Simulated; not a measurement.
# I(V) of Au(111) / 5.5 Å vacuum / Ti(0001)

How does Au(111) / 5.5 Å vacuum / Ti(0001) conduct as the bias rises, and where does the voltage fall?

Method: plane-wave DFT, PBE, PAW files; density and current solved under bias between two reservoirs (Landauer), atoms on ideal sites; PAW set soft_1.

## (1) The starting structure

The cell holds 21 atoms: 11 Au and 10 Ti. Cell: a = 2.884 Å, b = 2.884 Å, c = 65.113 Å, α = 90.0°, β = 90.0°, γ = 120.0°. It derives from Au and Ti. Regions: left lead, 11 atoms (11 Au); right lead, 10 atoms (10 Ti). Vacuum lies along c.

## (2) The bias sweep

The density is solved on a 8×8 mesh with one point along the slab's normal, since vacuum closes the cell; the transmission takes a finer 22×22 mesh, because tunnelling weighs small parts of the zone. The current is taken at 300 K, and the energy step of 0.036 eV resolves that Fermi function; the density is filled with the wider smearing of 0.1 eV, which the coarser mesh needs. The outer part of each lead acts as a reservoir. Both signs of the bias are run because the two electrodes differ.

The input, input.yaml:

```yaml
crystal:
  lattice:
    - [2.8837582304, 0.0, 0.0]
    - [-1.4418791152, 2.4974078859, 0.0]
    - [0.0, 0.0, 65.1126776486]
  atoms:
    - { symbol: Au, position: [0.0, 0.0, 0.1075059459] }
    - { symbol: Au, position: [0.3333333333, 0.6666666667, 0.1436675479] }
    - { symbol: Au, position: [0.6666666667, 0.3333333333, 0.1798291499] }
    - { symbol: Au, position: [0.0, 0.0, 0.2159907519] }
    - { symbol: Au, position: [0.3333333333, 0.6666666667, 0.252152354] }
    - { symbol: Au, position: [0.6666666667, 0.3333333333, 0.288313956] }
    - { symbol: Au, position: [0.0, 0.0, 0.324475558] }
    - { symbol: Au, position: [0.3333333333, 0.6666666667, 0.36063716] }
    - { symbol: Au, position: [0.6666666667, 0.3333333333, 0.396798762] }
    - { symbol: Au, position: [0.0, 0.0, 0.432960364] }
    - { symbol: Au, position: [0.3333333333, 0.6666666667, 0.469121966] }
    - { symbol: Ti, position: [0.3333333333, 0.6666666667, 0.5535909235] }
    - { symbol: Ti, position: [0.6666666667, 0.3333333333, 0.5912468269] }
    - { symbol: Ti, position: [0.3333333333, 0.6666666667, 0.6289027303] }
    - { symbol: Ti, position: [0.6666666667, 0.3333333333, 0.6665586337] }
    - { symbol: Ti, position: [0.3333333333, 0.6666666667, 0.7042145371] }
    - { symbol: Ti, position: [0.6666666667, 0.3333333333, 0.7418704405] }
    - { symbol: Ti, position: [0.3333333333, 0.6666666667, 0.7795263439] }
    - { symbol: Ti, position: [0.6666666667, 0.3333333333, 0.8171822473] }
    - { symbol: Ti, position: [0.3333333333, 0.6666666667, 0.8548381507] }
    - { symbol: Ti, position: [0.6666666667, 0.3333333333, 0.8924940541] }
kpoints:
  mp_grid: { grid: [8, 8, 1] }
hamiltonian:
  xc: pbe
  pseudopotentials: { kind: paw, paw: { folder: soft_1 } }
scf:
  occupations: { method: fermi_dirac, width: 0.1 }
  max_iter: 80
output:
  current_voltage:
    leads: [[4, 5], [15, 17]]
    bias: [0.5, -0.5, 1.0, -1.0]
    kmesh: [22, 22]
    de: 0.036
    electrode_ends: [10, 11]
  write_potential: true
  write_density: true
  volumetric_format: npy
  elf: true
```

The run is started by

```bash
$ dft run input.yaml --threads 4 --pin off --max-ram 15360MiB --backend cpu --events-out ev --progress --plain --runs-dir out
```

Numbers of over 12 decimals in the logs are rounded to 6 here.

The log of the run:

```text
Engine: dft, aarch64-unknown-linux-gnu
Pseudopotentials: kind: paw
Pseudopotential: Au, paw, valence charge 19, recommended cutoff 420 eV (normal), soft_1/Au.paw
Pseudopotential: Ti, paw, valence charge 12, recommended cutoff 420 eV (normal), soft_1/Ti.paw
Functional definition: PBE
  parameter kappa = 0.804
  parameter beta = 0.066725
  exchange = pbe_x(kappa = kappa, mu = beta*pi^2/3)
  correlation = pbe_c(beta = beta)
Crystal: 21 atoms, lattice volume = 468.936 Å³
Basis set: ecut = 420 eV, 9157 PW (Γ)
Bands: 198, of which v1, the nominal top of the filled ones, is band 165 counted from 1 (164 counted from 0)
Symmetry: 6 space group operations
Space group: P3m1 (ITA 156), of the structure as read, at distance tolerance 7.8e-5 Å
k-points: 10 of 64 (time reversal used)
Non-local potential: Au, projectors of the file, l = 0: 3, l = 1: 2, l = 2: 2, l = 3: 1
Non-local potential: Ti, projectors of the file, l = 0: 3, l = 1: 2, l = 2: 3, l = 3: 1
PAW form: soft (Blöchl's): semilocal exchange-correlation on the pseudo side does not see the compensation charge
PAW one-centre angular grid: Au, 590 points (default); XC on 64 Gauss nodes
PAW one-centre angular grid: Ti, 590 points (default); XC on 64 Gauss nodes
Initial wavefunctions: pseudopotential atomic-orbital guess
Functional: x = pbe(κ = 0.804, μ = 0.219515), c = pbe(β = 0.066725)
SCF iter   1: F=—  HF=-169715.783412 eV  |F-HF|=—  |Δ(HF+E_count)|=         —  Δρ=2.64e-1  dr2=8.74e4  ethr=3.10e-3  ⟨swp⟩=5.8  Hψ=6725  notcnv=0  defer=2
preconditioner: auto → LDOS  [metal: Δε(μ)=0.001 eV  Ē_g=3.539 eV  σ=0.100 eV  W_gap=0.00  n_scr=118 (ndim 8)  ℏωp=21.8 eV  f_vac=0.199  D(μ)=29.68/eV (n_scr^D=352)  β→1.0]
SCF iter   2: F=—  HF=-169671.789813 eV  |F-HF|=—  |Δ(HF+E_count)|=    4.40e1  Δρ=1.12e-1  dr2=7.29e2  ethr=3.10e-3  ⟨swp⟩=4.0  Hψ=5033  notcnv=0  defer=2
SCF iter   3: F=—  HF=-169657.761864 eV  |F-HF|=—  |Δ(HF+E_count)|=    1.40e1  Δρ=2.83e-2  dr2=1.99e2  ethr=3.10e-3  ⟨swp⟩=3.3  Hψ=4787  notcnv=0  defer=2
SCF iter   4: F=—  HF=-169657.298283 eV  |F-HF|=—  |Δ(HF+E_count)|=   4.64e-1  Δρ=1.20e-2  dr2=5.82e1  ethr=3.10e-3  ⟨swp⟩=3.3  Hψ=4020  notcnv=0  defer=15
SCF iter   5: F=—  HF=-169657.179737 eV  |F-HF|=—  |Δ(HF+E_count)|=   1.19e-1  Δρ=4.03e-3  dr2=1.66e1  ethr=3.10e-3  ⟨swp⟩=1.8  Hψ=2050  notcnv=0  defer=17
SCF iter   6: F=—  HF=-169657.159403 eV  |F-HF|=—  |Δ(HF+E_count)|=   2.03e-2  Δρ=2.09e-3  dr2=3.80e0  ethr=3.10e-3  ⟨swp⟩=1.1  Hψ=2048  notcnv=0  defer=17
SCF iter   7: F=—  HF=-169657.155970 eV  |F-HF|=—  |Δ(HF+E_count)|=   3.43e-3  Δρ=9.89e-4  dr2=5.37e-1  ethr=1.16e-3  ⟨swp⟩=1.6  Hψ=2204  notcnv=0  defer=16
SCF iter   8: F=—  HF=-169657.145746 eV  |F-HF|=—  |Δ(HF+E_count)|=   1.02e-2  Δρ=2.80e-4  dr2=7.13e-3  ethr=1.63e-4  ⟨swp⟩=2.0  Hψ=2617  notcnv=0  defer=17
SCF iter   9: F=—  HF=-169657.145316 eV  |F-HF|=—  |Δ(HF+E_count)|=   4.30e-4  Δρ=1.76e-4  dr2=8.70e-3  ethr=2.17e-6  ⟨swp⟩=2.0  Hψ=2739  notcnv=0  defer=17
SCF iter  10: F=—  HF=-169657.145287 eV  |F-HF|=—  |Δ(HF+E_count)|=   2.89e-5  Δρ=4.61e-5  dr2=2.31e-4  ethr=2.17e-6  ⟨swp⟩=1.5  Hψ=2007  notcnv=0  defer=17
SCF iter  11: F=—  HF=-169657.145356 eV  |F-HF|=—  |Δ(HF+E_count)|=   6.87e-5  Δρ=2.04e-5  dr2=1.50e-5  ethr=7.02e-8  ⟨swp⟩=1.9  Hψ=2708  notcnv=0  defer=17
SCF iter  12: F=—  HF=-169657.145612 eV  |F-HF|=—  |Δ(HF+E_count)|=   2.56e-4  Δρ=1.61e-5  dr2=4.18e-6  ethr=4.57e-9  ⟨swp⟩=2.2  Hψ=2847  notcnv=0  defer=17
SCF iter  13: F=—  HF=-169657.145612 eV  |F-HF|=—  |Δ(HF+E_count)|=   3.55e-7  Δρ=4.67e-6  dr2=3.96e-7  ethr=1.27e-9  ⟨swp⟩=2.5  Hψ=3149  notcnv=0  defer=17
SCF iter  14: F=-169657.145612 eV  HF=-169657.145612 eV  |F-HF|=1.95e-8  |Δ(HF+E_count)|=   9.11e-9  Δρ=1.79e-6  dr2=3.80e-8  ethr=3.04e-11  ⟨swp⟩=8.7  Hψ=5811  notcnv=0
SCF 1 converged in 14 iterations: F = -169657.145612 eV  dr2 = 3.80e-8
  greatest PAW one-centre occupation: 1.000 electrons in one spin orbital (limit 2), on the Au atom at site 10 (counted from 0), in its partial waves of l = 0
bias +0 V, iteration  1: dr2 3.23e-1 eV, mean Fermi level 12.0913 eV
bias +0 V, iteration  2: dr2 3.38e-3 eV, mean Fermi level 12.0938 eV
bias +0 V, iteration  3: dr2 2.53e-4 eV, mean Fermi level 12.0956 eV
bias +0 V, iteration  4: dr2 3.17e-5 eV, mean Fermi level 12.0955 eV
bias +0 V, iteration  5: dr2 1.23e-6 eV, mean Fermi level 12.0958 eV
bias +0 V, iteration  6: dr2 3.04e-7 eV, mean Fermi level 12.0959 eV
bias +0 V, iteration  7: dr2 9.82e-8 eV, mean Fermi level 12.0960 eV
bias +0.5 V, iteration  1: dr2 1.83e2 eV, mean Fermi level 12.2392 eV
bias +0.5 V, iteration  2: dr2 3.74e1 eV, mean Fermi level 12.1465 eV
bias +0.5 V, iteration  3: dr2 4.36e-1 eV, mean Fermi level 12.1052 eV
bias +0.5 V, iteration  4: dr2 1.23e-2 eV, mean Fermi level 12.0965 eV
bias +0.5 V, iteration  5: dr2 1.62e-4 eV, mean Fermi level 12.0963 eV
bias +0.5 V, iteration  6: dr2 1.40e-4 eV, mean Fermi level 12.0955 eV
bias +0.5 V, iteration  7: dr2 1.03e-5 eV, mean Fermi level 12.0954 eV
bias +0.5 V, iteration  8: dr2 8.52e-7 eV, mean Fermi level 12.0953 eV
bias +0.5 V, iteration  9: dr2 2.12e-7 eV, mean Fermi level 12.0953 eV
bias +0.5 V, iteration 10: dr2 3.31e-8 eV, mean Fermi level 12.0953 eV
bias -0.5 V, iteration  1: dr2 2.72e-2 eV, mean Fermi level 12.0955 eV
bias -0.5 V, iteration  2: dr2 1.63e-2 eV, mean Fermi level 12.0979 eV
bias -0.5 V, iteration  3: dr2 1.95e-3 eV, mean Fermi level 12.0978 eV
bias -0.5 V, iteration  4: dr2 4.91e-4 eV, mean Fermi level 12.0974 eV
bias -0.5 V, iteration  5: dr2 7.51e-6 eV, mean Fermi level 12.0975 eV
bias -0.5 V, iteration  6: dr2 2.05e-6 eV, mean Fermi level 12.0976 eV
bias -0.5 V, iteration  7: dr2 9.12e-7 eV, mean Fermi level 12.0976 eV
bias -0.5 V, iteration  8: dr2 8.52e-8 eV, mean Fermi level 12.0976 eV
bias +1 V, iteration  1: dr2 1.77e-1 eV, mean Fermi level 12.0947 eV
bias +1 V, iteration  2: dr2 3.00e-1 eV, mean Fermi level 12.0917 eV
bias +1 V, iteration  3: dr2 1.07e-2 eV, mean Fermi level 12.0952 eV
bias +1 V, iteration  4: dr2 1.77e-2 eV, mean Fermi level 12.0962 eV
bias +1 V, iteration  5: dr2 1.82e-3 eV, mean Fermi level 12.0963 eV
bias +1 V, iteration  6: dr2 8.35e-4 eV, mean Fermi level 12.0960 eV
bias +1 V, iteration  7: dr2 1.78e-4 eV, mean Fermi level 12.0964 eV
bias +1 V, iteration  8: dr2 4.59e-5 eV, mean Fermi level 12.0966 eV
bias +1 V, iteration  9: dr2 2.35e-5 eV, mean Fermi level 12.0967 eV
bias +1 V, iteration 10: dr2 4.04e-6 eV, mean Fermi level 12.0968 eV
bias +1 V, iteration 11: dr2 1.03e-6 eV, mean Fermi level 12.0968 eV
bias +1 V, iteration 12: dr2 4.52e-7 eV, mean Fermi level 12.0968 eV
bias +1 V, iteration 13: dr2 4.03e-8 eV, mean Fermi level 12.0968 eV
bias -1 V, iteration  1: dr2 1.02e-1 eV, mean Fermi level 12.0946 eV
bias -1 V, iteration  2: dr2 4.16e-2 eV, mean Fermi level 12.0978 eV
bias -1 V, iteration  3: dr2 4.08e-3 eV, mean Fermi level 12.0981 eV
bias -1 V, iteration  4: dr2 1.75e-3 eV, mean Fermi level 12.0974 eV
bias -1 V, iteration  5: dr2 9.73e-5 eV, mean Fermi level 12.0981 eV
bias -1 V, iteration  6: dr2 8.93e-5 eV, mean Fermi level 12.0987 eV
bias -1 V, iteration  7: dr2 5.88e-5 eV, mean Fermi level 12.0987 eV
bias -1 V, iteration  8: dr2 1.62e-6 eV, mean Fermi level 12.0987 eV
bias -1 V, iteration  9: dr2 1.11e-7 eV, mean Fermi level 12.0987 eV
bias -1 V, iteration 10: dr2 2.01e-7 eV, mean Fermi level 12.0987 eV
bias -1 V, iteration 11: dr2 3.37e-8 eV, mean Fermi level 12.0987 eV
transmission: 170 of 1664 steps passed
transmission: 334 of 1664 steps passed
[...]
transmission: 1820 of 1820 steps passed
WARN: The output density's exchange-correlation potential varies sharply where the density is thin. Do not read a vacuum level from v_tot or v_xc, or from such a field of the output density. On a cell that repeats whose density bears no net charge and no dipole along the vacuum's axis use v_es (v_loc + v_h of the components); under efield.dipole_correction with no amplitude use v_es + v_field, which holds any externa [...]
SCF converged after 14 iterations
Free energy (F): -169657.145612 eV
Harris-Foulkes:  -169657.145612 eV  (|F-HF|=1.95e-8)
Internal energy: -169656.481329 eV  (E = F + TS)
E sigma→0 (E₀):  -169656.813470 eV
Entropy (-TS):   -0.664282 eV (-31.632 meV/atom)
Fermi energy:    12.090915 eV
--- Per-component energies (eV) ---
  E_band       = -5772.381580
  E_kinetic    = 9166.686106
  E_local      = -736902.157398  (includes V_loc(G=0)·N_el)
  E_nonlocal   = 1683.813238
  E_hartree    = 365351.293691
  E_xc         = -3526.934364
  E_vxc        = -4326.670339  (∫ρ·V_xc dr)
  E_paw        = -117469.472179  (= ΣΔE_a)
  E_vpaw       = -6096.728471  (= ΣTr[D̂ρ^β])
  E_aug_tail   = 0.017901  (compensation charges beyond the density's cutoff)
  E_ewald      = 312040.271675
  E_smearing   = -0.664282  (= −TS)
  E_closure    = 0.000000  (closes the sum)
  Σ components = -169657.145612   (vs F -169657.145612, Δ=0.00e0)
--- Band table (eV; the first three rows and the last of 10) ---
  k-point 0: bands = [... 161 lower, 11.8548, 11.8863, 11.9424, 12.0190, 12.0973, 12.1775, 12.2672, 12.3434, ... 29 higher]
  k-point 1: bands = [... 161 lower, 11.7300, 11.7573, 11.9131, 12.0242, 12.1150, 12.2458, 12.3748, 12.3792, ... 29 higher]
  k-point 2: bands = [... 161 lower, 11.5339, 11.7020, 11.8649, 11.9000, 11.9382, 12.0843, 12.1123, 12.2461, ... 29 higher]
  k-point 9: bands = [... 161 lower, 12.1095, 12.1860, 12.2632, 12.3140, 12.3454, 12.3640, 12.3686, 12.5316, ... 29 higher]
--- Current–voltage curve ---
  leads      : [4, 5] from 7.00 to 30.55 and [15, 17] from 36.05 to 58.11 Å, reservoirs outside 21.98 and 44.07
  electrodes : end at 30.55 and 36.05 Å
  density    : 235 bands, filled at a thermal energy of 1.000e-1 eV; current at 300 K
  bias (V)   current (A)   every other point   every other energy   edges, levels   drop (V)   electrons moved   misfit (meV)   iterations
        +0      0.0000e0            0.0000e0             0.0000e0        0.0000e0     +0.000            0.00e0           48.2   7
      +0.5     2.1341e-6           2.1595e-6            2.1259e-6       1.1203e-8     +0.477           5.27e-3           47.9   10
      -0.5    -2.5040e-6          -2.4078e-6           -2.5080e-6       1.4292e-8     -0.474          -5.57e-3           48.6   8
        +1     3.4832e-6           3.5011e-6            3.4821e-6       2.6013e-8     +0.964           1.29e-2           47.8   13
        -1    -3.8522e-6          -3.8556e-6           -3.8431e-6       8.9203e-9     -0.951          -1.10e-2           51.2   11
  At 0 V the conductance is 5.7604e-6 S, 7.9984e13 S/m².
```

The job ended after 18 min (4 threads of Arm Neoverse V1, shared host; peak memory 3 GiB; 60 min of CPU time).

Numbers from this step:

```
free energy                               : -169657.1456 eV
energy at zero smearing                   : -169656.8135 eV
Fermi energy                              : 12.09 eV
conductance at 0 V                        : 8.00e13 S/m²
conductance at 0 V per cell               : 0.07435 G₀
current at 0.5 V                          : 2.13e-6 A
voltage drop at 0.5 V                     : 0.4768 V
current at -0.5 V                         : -2.50e-6 A
voltage drop at -0.5 V                    : -0.4741 V
current at 1 V                            : 3.48e-6 A
voltage drop at 1 V                       : 0.9640 V
current at -1 V                           : -3.85e-6 A
voltage drop at -1 V                      : -0.9508 V
cell area                                 : 7.202 Å²
I/V at the lowest positive bias, per cell : 0.05509 G₀
```

Cell area 7.202 Å². Table of current through one cell, I by bias:

```tsv
bias (V)	current through one cell, I (μA)
-1.000	-3.85
-0.500	-2.50
0.000	0
0.500	2.13
1.000	3.48
```

Curves for up to five of the biases; the window between the two Fermi levels is ±V/2. Table of transmission per spin, zone mean by energy, zero at the mean Fermi level; read off at these points:

```tsv
energy (eV)	0 V	0.5 V	-0.5 V	1 V	-1 V
-0.792	-	-	-	0.0321	0.00157
-0.720	-	-	-	0.0403	0.00276
-0.648	-	-	-	0.0484	0.00420
-0.540	-	0.0401	0.0251	0.0541	0.00842
-0.468	-	0.0528	0.0289	0.0629	0.0133
-0.396	-	0.0605	0.0328	0.0701	0.0205
-0.324	-	0.0571	0.0365	0.0746	0.0306
-0.252	0.0568	0.0665	0.0452	0.0804	0.0335
-0.144	0.0762	0.0724	0.0573	0.0326	0.0410
-0.072	0.0804	0.0642	0.0657	0.0293	0.0466
0.000	0.0774	0.0744	0.0621	0.0316	0.0594
0.072	0.0621	0.0398	0.0813	0.0393	0.0651
0.144	0.0512	0.0337	0.0820	0.0392	0.0709
0.216	0.0651	0.0328	0.0680	0.0406	0.0812
0.252	0.0465	0.0359	0.0600	0.0340	0.0765
0.324	-	0.0407	0.0477	0.0333	0.0694
0.396	-	0.0400	0.0462	0.0296	0.0542
0.468	-	0.0353	0.0582	0.0283	0.0450
0.540	-	0.0363	0.0312	0.0273	0.0353
0.648	-	-	-	0.0148	0.0341
0.720	-	-	-	0.00850	0.0602
0.792	-	-	-	0.00753	0.0334
```

The open channels of the leads at 0 V, zone mean by energy, zero at the Fermi level:

```tsv
energy (eV)	channels left	channels right
-0.288	0.775	0.508
-0.252	0.800	0.475
-0.216	0.800	0.475
-0.180	0.800	0.562
-0.144	0.800	0.574
-0.108	0.800	0.525
-0.072	0.800	0.5
-0.036	0.800	0.562
0.000	0.800	0.612
0.036	0.800	0.599
0.072	0.800	0.624
0.108	0.800	0.773
0.144	0.800	0.921
0.180	0.800	0.969
0.216	0.787	1.17
0.252	0.787	1.18
0.288	0.787	1.12
```

The Hartree potential energy less that at 0 V, planar mean by z:

```tsv
z (Å)	0.5 V (eV)	-0.5 V (eV)	1 V (eV)	-1 V (eV)
0.0	-0.0221	0.0190	-0.0437	0.0429
2.5	0.101	-0.104	0.203	-0.202
5.0	0.219	-0.219	0.438	-0.434
7.5	0.247	-0.244	0.495	-0.488
10.0	0.247	-0.245	0.497	-0.492
12.5	0.245	-0.243	0.494	-0.489
15.0	0.242	-0.239	0.490	-0.481
17.5	0.238	-0.233	0.483	-0.471
20.0	0.237	-0.231	0.481	-0.469
22.5	0.237	-0.231	0.481	-0.466
25.0	0.236	-0.233	0.480	-0.466
27.5	0.239	-0.237	0.485	-0.473
30.0	0.224	-0.225	0.462	-0.445
32.5	0.0950	-0.115	0.178	-0.239
35.0	-0.215	0.213	-0.468	0.433
37.5	-0.232	0.220	-0.477	0.444
40.0	-0.244	0.243	-0.487	0.479
42.5	-0.238	0.240	-0.481	0.476
45.0	-0.238	0.238	-0.481	0.477
47.5	-0.243	0.244	-0.487	0.489
50.0	-0.247	0.248	-0.495	0.498
52.5	-0.249	0.251	-0.498	0.501
55.0	-0.250	0.251	-0.499	0.502
57.5	-0.252	0.252	-0.500	0.504
60.0	-0.253	0.253	-0.505	0.506
62.5	-0.150	0.148	-0.300	0.299
```

Electrostatic potential energy in the ca plane at fractional y = 0.667, with atoms of Au and Ti within 0.2 Å of it. With pseudopotentials it is smooth inside the atoms' cores, unlike the true potential.

Ten even steps from '0' (-31 eV) to '9' (17 eV), each cell a mean:
```
74468885357999889999999999998888998654789988
64468885347999889999999999998888998644689988
86678987668987557899999999987556898766789865
88889998889973002799999999974112689888898621
99999999999850000489999999861000489999998400
99999999999850000489999999861000489999998400
98899998889972001699999999873102689888898620
86678987678986446899999999987546898877888864
```
Columns run along c (16.0 Å, from fractional 0.39 to 0.63 of the cell; values clipped at the 3rd and 97th percentile), rows up along a (2.9 Å). Atoms in or near the plane, at fractional coordinates: Au at (0.47, 0.33), Ti at (0.55, 0.33), Ti at (0.63, 0.33).

ELF in the ca plane at fractional y = 0.667, with atoms of Au and Ti within 0.2 Å of it. It is the smooth field of the valence electrons, not physical close to the nuclei.

Ten even steps from '0' (0.01) to '9' (0.73), each cell a mean:
```
45543234553222333211000024553223552133125532
45543234553222233211000024654223552133125532
34432234443224454321000013321332243122134223
23322122332246676432100001015886236433453269
22221112222256997542100000018999438988872599
22221112222257997542100000029989438988873598
22222122322246776532100001015997236544552279
34432223443234554321000012211332243111133124
```
Columns run along c (16.0 Å, from fractional 0.39 to 0.63 of the cell), rows up along a (2.9 Å). Atoms in or near the plane, at fractional coordinates: Au at (0.47, 0.33), Ti at (0.55, 0.33), Ti at (0.63, 0.33).

Valence density in the ca plane at fractional y = 0.667, with atoms of Au and Ti within 0.2 Å of it. It is the smooth field of the valence electrons, not physical close to the nuclei.

Values in e/Å³, 5 rows by 16 columns, each cell a mean:
```
 1  1  1  1  0  0  0  0  0  0  0  0  0  1  0  0
 1  0  1  1  0  1  0  0  0  0  0  0  0  0  0  0
 0  0  0  0  1  8  1  0  0  0  3  3  0  0  0  4
 0  0  0  0  2 11  1  0  0  0  5  5  0  0  0  6
 1  0  0  0  1  3  0  0  0  0  1  1  0  0  0  1
```
Columns run along c (16.0 Å, from fractional 0.39 to 0.63 of the cell), rows up along a (2.9 Å). Atoms in or near the plane, at fractional coordinates: Au at (0.47, 0.33), Ti at (0.55, 0.33), Ti at (0.63, 0.33).

The biased cycles converged, and the potential of a lead differs from one period to the next by at most 51 meV, more than the few hundredths of an eV wanted.

By hand: at 1 V the transmission averages 0.0456 per spin between −V/2 and V/2, so I ≈ G0 T V = 7.748×10⁻⁵ S × 0.0456 × 1 V = 3.5e-6 A, against 3.5e-6 A from the program's sum.

## (3) Differences of the sweep

This step: plane-wave DFT, PBE, PAW files; density and current solved under bias between two reservoirs (Landauer), differences of the sweep; PAW set soft_1.

dI/dV by differences against bias:

```tsv
bias (V)	dI/dV by differences (G0 a cell)
-0.750	0.0348
-0.250	0.0646
0.250	0.0551
0.750	0.0348
```

Rectification, by row:

```tsv
|V| (V)	I(+V) / |I(-V)|
0.5	0.8523
1	0.9042
```

[end of part 1 of 2]

[Logs are printed without paths, hosts, clocks, repeated set-up lines and the standing remarks that a program may print on its own settings, such as how far it seeks lower states.]

[Hosts, paths, dates, database ids (printed as entryN), source tags and the programs' standing remarks are cut or masked in the printed files.]
